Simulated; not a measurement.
# InS monolayer under uniaxial strain along a, the zigzag direction, with the width clamped

Wanted: the shifts of the zone-centre modes of InS monolayer with strain.

Program: an electronic-structure code. Level of theory: DFT PBEsol, scalar-relativistic, plane waves, PAW; PAW set soft_1. Results are calculated unless marked as measured.

**1. The structure**

The cell holds 4 atoms: 2 In and 2 S. Its edges and angles: a = 3.950 Å, b = 3.950 Å, c = 33.700 Å, α = 90.0°, β = 90.0°, γ = 120.0°. Vacuum lies along c. The height across the vacuum is the one that the program set for its solve, not the one typed.

Structure file:

```cif
data_structure
_symmetry_space_group_name_H-M 'P 1'
_symmetry_Int_Tables_number 1
_cell_length_a 3.9500
_cell_length_b 3.9500
_cell_length_c 33.7000
_cell_angle_alpha 90.000
_cell_angle_beta 90.000
_cell_angle_gamma 120.000
_cell_volume 455.36
loop_
_atom_site_label
_atom_site_type_symbol
_atom_site_fract_x
_atom_site_fract_y
_atom_site_fract_z
_atom_site_occupancy
In1 In 0.33333 0.66667 0.36795 1
In2 In 0.33333 0.66667 0.28487 1
S3 S 0.66667 0.33333 0.39985 1
S4 S 0.66667 0.33333 0.25297 1
```

**2. Bringing the structure to rest**

Harmonic phonons are second derivatives at a point where the forces vanish, and they are wanted at zero stress, so atoms and cell are relaxed first. The program lengthens the typed cell of 22.0 Å along the normal to 33.7 Å, as its cut-off of the electrostatics needs, and moves no atom.

File input.yaml:

```yaml
crystal:
  lattice:
    - [3.95, 0.0, 0.0]
    - [-1.975, 3.4208, 0.0]
    - [0.0, 0.0, 22.0]
  atoms:
    - { symbol: In, position: [0.333333, 0.666667, 0.563636] }
    - { symbol: In, position: [0.333333, 0.666667, 0.436364] }
    - { symbol: S, position: [0.666667, 0.333333, 0.6125] }
    - { symbol: S, position: [0.666667, 0.333333, 0.3875] }
  periodic: [true, true, false]
kpoints:
  mp_grid: { grid: [9, 9, 1] }
hamiltonian:
  xc: pbesol
  pseudopotentials: { kind: paw, paw: { folder: soft_1 }, xc_functional: pbe }
scf:
  occupations: { method: gaussian, width: 0.02 }
output:
  forces: true
  stress: true
  eigenvalues: true
relax:
  adjacent_minimum: "off"
  f_tol: 0.005
  max_steps: 80
  cell: { stress_2d_tol: 0.02 }
```

On the command line:

```bash
dft run input.yaml --threads 4 --pin off --max-ram 16384MiB --backend cpu --events-out ev --progress --plain --runs-dir out
```

Numbers of over 12 decimals in the logs are rounded to 6 here.

Output:

```text
Warning: crystal.periodic: the lattice vector that does not repeat stood 0.000° off the slab's normal, 22.000 Å along it as the deck builds it. The run solves the slab on a vector along the normal, 33.700 Å long, with every atom where it was (on the deck's vector they left 17.05 Å outside them, and the widest stretch free of ions among them is 2.80 Å). A fractional position that the run reports is one of the run's ce [...]
Warning: the atoms were moved onto the symmetric positions of the space group found under crystal.symmetry.tolerance 1.0e-5 (fractional; no operation is sought that the atoms, as they stand in a round, miss by more than twice it, and no atom is moved by as much as it), and the run uses the moved positions. Before a round's move an operation carried an atom to 3.95e-6 Å from where it should land, the largest such dist [...]
crystal.periodic: the lattice vector that does not repeat stood 0.000° off the slab's normal, 22.000 Å along it as the deck builds it. The run solves the slab on a vector along the normal, 33.700 Å long, with every atom where it was (on the deck's vector they left 17.05 Å outside them, and the widest stretch free of ions among them is 2.80 Å). A fractional position that the run reports is one of the run's cell, which [...]
Engine: dft, aarch64-unknown-linux-gnu
Pseudopotentials: kind: paw
Pseudopotential: In, paw, valence charge 13, recommended cutoff 420 eV (normal), soft_1/In.paw
Pseudopotential: S, paw, valence charge 6, recommended cutoff 420 eV (normal), soft_1/S.paw
Functional definition: PBEsol
  exchange = pbesol_x
  correlation = pbesol_c
Crystal: 4 atoms, lattice volume = 455.360 Å³
Basis set: ecut = 420 eV, 8981 PW (Γ), exchange–correlation on 54×54×480 points (8 copies of the dense FFT grid, shifted against one another)
Bands: 23, of which v1, the nominal top of the filled ones, is band 19 counted from 1 (18 counted from 0)
Symmetry: 12 space group operations
Space group: P-6m2 (ITA 187), of the structure as read, at distance tolerance 7.7e-5 Å
k-points: 12 of 81 (time reversal used)
Non-local potential: In, projectors of the file, l = 0: 2, l = 1: 2, l = 2: 2, l = 3: 1
Non-local potential: S, projectors of the file, l = 0: 2, l = 1: 2, l = 2: 1
PAW form: soft (Blöchl's): semilocal exchange-correlation on the pseudo side does not see the compensation charge
PAW frozen core: In, regenerated for the run's functional, and the local potential with it (the file was generated under x = pbe(κ = 0.804, μ = 0.219515), c = pbe(β = 0.066725))
PAW frozen core: S, regenerated for the run's functional, and the local potential with it (the file was generated under x = pbe(κ = 0.804, μ = 0.219515), c = pbe(β = 0.066725))
PAW one-centre angular grid: In, 590 points (default); XC on 64 Gauss nodes
PAW one-centre angular grid: S, 110 points (default); XC on 64 Gauss nodes
Initial density: superposition of atomic densities (neutral atoms: chi_scale 0, normalization atom)
Initial wavefunctions: pseudopotential atomic-orbital guess
Functional: x = pbesol(κ = 0.804, μ = 0.123457), c = pbesol(β = 0.046)
SCF iter   1: F=—  HF=-12823.504762 eV  |F-HF|=—  |Δ(HF+E_count)|=         —  Δρ=1.77e-2  dr2=2.72e0  ethr=3.10e-3  ⟨swp⟩=15.4  Hψ=2428  notcnv=0
preconditioner: auto → Resta (q_TF=auto, 1.804 Å⁻¹)  ε∞=1.7  [insulator: Δε(μ)=1.566 eV  Ē_g=13.025 eV  σ=0.020 eV  W_gap=1.00  n_scr=18 (ndim 8)  ℏωp=10.7 eV  f_vac=0.735  D(μ)=0.00/eV (n_scr^D=0)  ε∞_Penn≈1.7  vacuum switching on, ρ_ref=1.2e-2 e/Å³]
SCF iter   2: F=—  HF=-12822.829878 eV  |F-HF|=—  |Δ(HF+E_count)|=   6.75e-1  Δρ=8.69e-3  dr2=5.47e-1  ethr=3.10e-3  ⟨swp⟩=5.0  Hψ=848  notcnv=0
SCF iter   3: F=—  HF=-12822.752998 eV  |F-HF|=—  |Δ(HF+E_count)|=   7.69e-2  Δρ=4.31e-3  dr2=9.98e-2  ethr=1.44e-3  ⟨swp⟩=5.2  Hψ=729  notcnv=0
SCF iter   4: F=—  HF=-12822.742798 eV  |F-HF|=—  |Δ(HF+E_count)|=   1.02e-2  Δρ=1.92e-3  dr2=1.77e-2  ethr=2.63e-4  ⟨swp⟩=3.8  Hψ=649  notcnv=0
SCF iter   5: F=—  HF=-12822.740692 eV  |F-HF|=—  |Δ(HF+E_count)|=   2.11e-3  Δρ=4.25e-4  dr2=1.07e-3  ethr=4.66e-5  ⟨swp⟩=2.9  Hψ=534  notcnv=0
SCF iter   6: F=—  HF=-12822.740728 eV  |F-HF|=—  |Δ(HF+E_count)|=   3.62e-5  Δρ=9.80e-5  dr2=5.32e-5  ethr=2.81e-6  ⟨swp⟩=3.1  Hψ=659  notcnv=0
SCF iter   7: F=—  HF=-12822.740743 eV  |F-HF|=—  |Δ(HF+E_count)|=   1.50e-5  Δρ=3.31e-5  dr2=9.05e-6  ethr=1.40e-7  ⟨swp⟩=2.8  Hψ=562  notcnv=0
SCF iter   8: F=—  HF=-12822.740741 eV  |F-HF|=—  |Δ(HF+E_count)|=   1.48e-6  Δρ=5.72e-6  dr2=1.69e-7  ethr=2.38e-8  ⟨swp⟩=3.2  Hψ=680  notcnv=0
SCF iter   9: F=-12822.740741 eV  HF=-12822.740741 eV  |F-HF|=8.19e-9  |Δ(HF+E_count)|=   6.61e-8  Δρ=1.38e-6  dr2=1.03e-8  ethr=2.63e-10  ⟨swp⟩=10.8  Hψ=1808  notcnv=0
SCF 1 converged in 9 iterations: F = -12822.740741 eV  dr2 = 1.03e-8
  greatest PAW one-centre occupation: 0.982 electrons in one spin orbital (limit 2), on the In atom at site 1 (counted from 0), in its partial waves of l = 2
relax step   1: F+E_penalty+E_count = -12822.74074120 eV  Δ(F+E_penalty+E_count) = +0.000e0 eV  max|allowed force component| = 3.777e-1 eV/Å  Δτ_max = 0.0000 Å  P = -1.036 N/m  Ω = 455.360 Å³  fix = [c, alpha, beta]  reactions: c -0.000 N/m  (9 SCF iters, dr2 threshold 1.00e-7 eV, accepted)
Crystal: 4 atoms, lattice volume = 437.330 Å³
Basis set: ecut = 420 eV, 8657 PW (Γ), exchange–correlation on 54×54×480 points (8 copies of the dense FFT grid, shifted against one another)
Initial density: handed on by an earlier stage of this run
Initial wavefunctions: those handed on with the density
iter 1 solved again at ethr=1.21e-4 eV; its pass at ethr=3.10e-3 eV (dr2=4.58e-2 eV) is discarded
SCF iter   1: F=—  HF=-12822.800167 eV  |F-HF|=—  |Δ(HF+E_count)|=         —  Δρ=2.20e-3  dr2=4.68e-2  ethr=1.21e-4  ⟨swp⟩=2.6  Hψ=2544  notcnv=0
preconditioner: auto → Resta (q_TF=auto, 1.816 Å⁻¹)  ε∞=1.7  [insulator: Δε(μ)=1.828 eV  Ē_g=13.273 eV  σ=0.020 eV  W_gap=1.00  n_scr=18 (ndim 8)  ℏωp=10.9 eV  f_vac=0.737  D(μ)=0.00/eV (n_scr^D=0)  ε∞_Penn≈1.7  vacuum switching on, ρ_ref=1.3e-2 e/Å³]
SCF iter   2: F=—  HF=-12822.791800 eV  |F-HF|=—  |Δ(HF+E_count)|=   8.37e-3  Δρ=1.36e-3  dr2=1.62e-2  ethr=1.21e-4  ⟨swp⟩=4.5  Hψ=646  notcnv=0
SCF iter   3: F=—  HF=-12822.788745 eV  |F-HF|=—  |Δ(HF+E_count)|=   3.05e-3  Δρ=6.64e-4  dr2=2.76e-3  ethr=4.25e-5  ⟨swp⟩=4.6  Hψ=668  notcnv=0
SCF iter   4: F=—  HF=-12822.788131 eV  |F-HF|=—  |Δ(HF+E_count)|=   6.14e-4  Δρ=2.38e-4  dr2=3.27e-4  ethr=7.25e-6  ⟨swp⟩=2.5  Hψ=477  notcnv=0
SCF iter   5: F=—  HF=-12822.788102 eV  |F-HF|=—  |Δ(HF+E_count)|=   2.94e-5  Δρ=5.64e-5  dr2=1.20e-5  ethr=8.62e-7  ⟨swp⟩=3.0  Hψ=599  notcnv=0
[...]
relax step   2: F+E_penalty+E_count = -12822.78810288 eV  Δ(F+E_penalty+E_count) = -4.736e-2 eV  max|allowed force component| = 4.321e-1 eV/Å  Δτ_max = 0.1054 Å  P = -1.248 N/m  Ω = 437.330 Å³  energy of the carried Pulay correction = +5.026e-4 eV  fix = [c, alpha, beta]  reactions: c -0.000 N/m  (7 SCF iters, dr2 threshold 4.00e-7 eV, accepted)
Crystal: 4 atoms, lattice volume = 435.156 Å³
Basis set: ecut = 420 eV, 8597 PW (Γ), exchange–correlation on 54×54×480 points (8 copies of the dense FFT grid, shifted against one another)
iter 1 solved again at ethr=4.79e-6 eV; its pass at ethr=3.10e-3 eV (dr2=1.82e-3 eV) is discarded
SCF iter   1: F=—  HF=-12822.801479 eV  |F-HF|=—  |Δ(HF+E_count)|=         —  Δρ=6.87e-4  dr2=1.52e-3  ethr=4.79e-6  ⟨swp⟩=3.2  Hψ=2507  notcnv=0
preconditioner: auto → Resta (q_TF=auto, 1.817 Å⁻¹)  ε∞=1.7  [insulator: Δε(μ)=1.825 eV  Ē_g=13.317 eV  σ=0.020 eV  W_gap=1.00  n_scr=18 (ndim 8)  ℏωp=11.0 eV  f_vac=0.738  D(μ)=0.00/eV (n_scr^D=0)  ε∞_Penn≈1.7  vacuum switching on, ρ_ref=1.3e-2 e/Å³]
SCF iter   2: F=—  HF=-12822.801090 eV  |F-HF|=—  |Δ(HF+E_count)|=   3.89e-4  Δρ=3.34e-4  dr2=3.09e-4  ethr=4.00e-6  ⟨swp⟩=2.4  Hψ=417  notcnv=0
SCF iter   3: F=—  HF=-12822.801131 eV  |F-HF|=—  |Δ(HF+E_count)|=   4.08e-5  Δρ=1.09e-4  dr2=2.66e-4  ethr=8.12e-7  ⟨swp⟩=2.8  Hψ=543  notcnv=0
SCF iter   4: F=—  HF=-12822.801083 eV  |F-HF|=—  |Δ(HF+E_count)|=   4.71e-5  Δρ=3.59e-5  dr2=5.93e-6  ethr=7.01e-7  ⟨swp⟩=3.2  Hψ=475  notcnv=0
SCF iter   5: F=—  HF=-12822.801084 eV  |F-HF|=—  |Δ(HF+E_count)|=   8.80e-7  Δρ=9.87e-6  dr2=4.44e-7  ethr=1.56e-8  ⟨swp⟩=3.5  Hψ=721  notcnv=0
SCF iter   6: F=-12822.801084 eV  HF=-12822.801084 eV  |F-HF|=2.01e-8  |Δ(HF+E_count)|=   3.40e-8  Δρ=2.37e-6  dr2=2.62e-8  ethr=1.05e-9  ⟨swp⟩=10.4  Hψ=1700  notcnv=0
SCF 3 converged in 6 iterations: F = -12822.801084 eV  dr2 = 2.62e-8
relax step   3: F+E_penalty+E_count = -12822.80108434 eV  Δ(F+E_penalty+E_count) = -1.298e-2 eV  max|allowed force component| = 7.421e-2 eV/Å  Δτ_max = 0.0243 Å  P = -0.548 N/m  Ω = 435.156 Å³  energy of the carried Pulay correction = +5.646e-4 eV  fix = [c, alpha, beta]  reactions: c -0.000 N/m  (6 SCF iters, dr2 threshold 4.00e-7 eV, accepted)
[...]
relax step   4: F+E_penalty+E_count = -12822.80368811 eV  Δ(F+E_penalty+E_count) = -2.604e-3 eV  max|allowed force component| = 7.137e-3 eV/Å  Δτ_max = 0.0090 Å  P = +0.010 N/m  Ω = 431.329 Å³  energy of the carried Pulay correction = +6.744e-4 eV  fix = [c, alpha, beta]  reactions: c +0.000 N/m  (5 SCF iters, dr2 threshold 3.44e-7 eV, accepted)
[...]
relax step   5: F+E_penalty+E_count = -12822.80370321 eV  Δ(F+E_penalty+E_count) = -1.511e-5 eV  max|allowed force component| = 1.143e-4 eV/Å  Δτ_max = 0.0016 Å  P = -0.000 N/m  Ω = 431.324 Å³  energy of the carried Pulay correction = +6.745e-4 eV  fix = [c, alpha, beta]  reactions: c -0.000 N/m  (6 SCF iters, dr2 threshold 3.18e-9 eV, accepted)
Initial wavefunctions: pseudopotential atomic-orbital guess (no wavefunctions were taken with the density)
iter 1 solved again at ethr=1.28e-6 eV; its pass at ethr=3.10e-3 eV (dr2=4.88e-4 eV) is discarded
SCF iter   1: F=—  HF=-12822.803053 eV  |F-HF|=—  |Δ(HF+E_count)|=         —  Δρ=2.79e-5  dr2=7.40e-7  ethr=1.28e-6  ⟨swp⟩=4.6  Hψ=3511  notcnv=0
eigensolver tolerance schedule: the retry pair's looser diagonalisation over-reported the residual by 658.59 of it (diagonalisation noise at 0.38 of the residual, at the tolerance the schedule requests for it); recorded, not acted on — ethr = c·dr2/N_el stays at c = 1.0e-1
SCF iter   2: F=—  HF=-12822.803079 eV  |F-HF|=—  |Δ(HF+E_count)|=   2.62e-5  Δρ=1.36e-5  dr2=3.33e-7  ethr=1.95e-9  ⟨swp⟩=4.9  Hψ=919  notcnv=0
SCF iter   3: F=—  HF=-12822.803079 eV  |F-HF|=—  |Δ(HF+E_count)|=   1.23e-7  Δρ=5.97e-6  dr2=1.05e-7  ethr=8.76e-10  ⟨swp⟩=3.3  Hψ=527  notcnv=0
SCF iter   4: F=—  HF=-12822.803079 eV  |F-HF|=—  |Δ(HF+E_count)|=   3.76e-8  Δρ=2.35e-6  dr2=4.07e-8  ethr=2.76e-10  ⟨swp⟩=3.6  Hψ=574  notcnv=0
SCF iter   5: F=—  HF=-12822.803079 eV  |F-HF|=—  |Δ(HF+E_count)|=   5.61e-9  Δρ=6.50e-7  dr2=2.25e-9  ethr=1.07e-10  ⟨swp⟩=3.1  Hψ=577  notcnv=0
SCF iter   6: F=—  HF=-12822.803079 eV  |F-HF|=—  |Δ(HF+E_count)|=  2.78e-10  Δρ=7.41e-8  dr2=2.58e-11  ethr=5.92e-12  ⟨swp⟩=3.1  Hψ=564  notcnv=0
SCF iter   7: F=-12822.803079 eV  HF=-12822.803079 eV  |F-HF|=3.64e-11  |Δ(HF+E_count)|=  1.82e-11  Δρ=2.08e-8  dr2=8.79e-13  ethr=1.00e-12  ⟨swp⟩=10.2  Hψ=2375  notcnv=0
SCF 6 converged in 7 iterations: F = -12822.803079 eV  dr2 = 8.79e-13
relax step   6: F+E_penalty+E_count = -12822.80307939 eV  Δ(F+E_penalty+E_count) = +6.238e-4 eV  max|allowed force component| = 1.337e-4 eV/Å  Δτ_max = 0.0000 Å  P = -0.003 N/m  Ω = 431.324 Å³  fix = [c, alpha, beta]  reactions: c -0.000 N/m  stress off target by 3.36e-3 N/m on what of the cell is left free  SCF on the basis re-selected at this cell (its energy is not comparable with the rows above)  (7 SCF iters)
basis re-selected at this cell: Δ(F+E_penalty+E_count) = +6.238e-4 eV, ΔP = -0.003 N/m vs the last step (what re-selecting the basis moved, of the pressure what is left beyond the Pulay correction that the steps carried, after the strain that the cell walked since its last selection, with what the two solves' SCF thresholds leave and, on support functions, any second-order correction that the steps lacked; it is no m [...]
SCF converged after 7 iterations
Free energy (F): -12822.803079 eV
Harris-Foulkes:  -12822.803079 eV  (|F-HF|=3.64e-11)
Internal energy: -12822.803079 eV  (E = F + TS)
E sigma→0 (E₀):  -12822.803079 eV
Fermi energy:    -5.463629 eV
--- Per-component energies (eV) ---
  E_band       = -596.375394
  E_kinetic    = 647.688626
  E_local      = -66135.352921  (includes V_loc(G=0)·N_el)
  E_nonlocal   = 726.830411
  E_hartree    = 32541.079088
  E_xc         = -458.020465
  E_vxc        = -342.618140  (∫ρ·V_xc dr)
  E_paw        = -9461.402480  (= ΣΔE_a)
  E_vpaw       = -575.081830  (= ΣTr[D̂ρ^β])
  E_aug_tail   = 0.000277  (compensation charges beyond the density's cutoff)
  E_ewald      = 29315.778679
  E_core_change = 0.595706  (= ΣΔE_core)
  E_smearing   = -0.000000  (= −TS)
  E_closure    = -0.000000  (closes the sum)
  Σ components = -12822.803079   (vs F -12822.803079, Δ=0.00e0)
--- Forces (eV/Å), atoms counted from 1 ---
  atom   1  In     0.00000000    -0.00000000     0.00005845
  atom   2  In     0.00000000    -0.00000000    -0.00005845
  atom   3  S      0.00000000     0.00000000     0.00013375
  atom   4  S      0.00000000     0.00000000    -0.00013375
  max |Σ_I F_I| component: 1.67e-16 eV/Å
--- 2D stress c σ (N/m, compression-positive) ---
       -0.003359       0.000000       0.000000
        0.000000      -0.003359      -0.000000
        0.000000      -0.000000      -0.000000
  P = ½ c Tr σ = -0.0034 N/m
--- Band table (eV; the first three rows and the last of 12) ---
  k-point 0: bands = [... 15 lower, -7.1122, -7.0471, -7.0471, -6.5023, -4.5213, -3.1513, -0.7777, -0.7777]
  k-point 1: bands = [... 15 lower, -7.6287, -7.2578, -7.1766, -6.4352, -3.9981, -2.5920, -1.4607, -0.6615]
  k-point 2: bands = [... 15 lower, -8.2563, -7.5942, -7.4780, -6.4234, -3.3882, -2.9188, -1.3081, -1.1093]
  k-point 11: bands = [... 15 lower, -9.4649, -8.2480, -7.8164, -7.3219, -3.7404, -2.7766, -2.1574, -1.1434]
--- Relaxed structure (5 steps of the walk, 5 accepted, 1 SCFs on fresh bases) ---
  F+E_penalty+E_count = -12822.80307939 eV   max|allowed force component| = 1.337e-4 eV/Å   (the final SCF, on the basis selected at the relaxed cell)
  cell:  # Å, volume = 431.3244 Å³
    - [3.844340, 0.0, 0]
    - [-1.922170, 3.329296, 0]
    - [0, 0, 33.7]
  atoms:
    - { symbol: In, position: [0.333333, 0.666667, 0.367617] }
    - { symbol: In, position: [0.333333, 0.666667, 0.285202] }
    - { symbol: S, position: [0.666667, 0.333333, 0.402858] }
    - { symbol: S, position: [0.666667, 0.333333, 0.249961] }
```

The job ended after 23 s (4 threads of Arm Neoverse V1, shared host; peak memory 0.72 GiB).

The steps of the relaxation:

```tsv
step	energy less that of the first step (eV)	largest force component (eV/Å)	volume (Å³)
1	0.0000	0.3777	455.36
2	-0.0474	0.4321	437.33
3	-0.0603	0.0742	435.16
4	-0.0629	0.0071	431.33
5	-0.0630	0.0001	431.32
6*	-0.0623	0.0001	431.32
```

Relaxation steps marked * repeat the geometry before them on a plane-wave basis chosen anew for their cell, so energy and pressure can jump there.

The run keeps the 12 symmetry operations that it works with, so distortions that break them were not tested.

```tsv
cell as run	before	after	change
a (Å)	3.950	3.844	-2.7 %
b (Å)	3.950	3.844	-2.7 %
```

The atoms that moved most (Å, along periodic axes as changes of fractional coordinates times the final cell, across vacuum about the mean position):

```tsv
atom	dx	dy	dz	length
S4	0.000	0.000	-0.101	0.101
S3	0.000	0.000	0.101	0.101
In2	0.000	0.000	0.011	0.011
In1	0.000	0.000	-0.011	0.011
```

This step gave:

* gap on the k-mesh: 1.885 eV
* area per atom: 3.2 Å²

The relaxation ends with a largest force component of 1.3e-4 eV/Å.

(Continued in part 2 of 3.)

[Logs are printed without paths, hosts, clocks, repeated set-up lines and the standing remarks that a program may print on its own settings, such as how far it seeks lower states.]

[Hosts, paths, dates, database ids (printed as entryN), source tags and the programs' standing remarks are cut or masked in the printed files.]
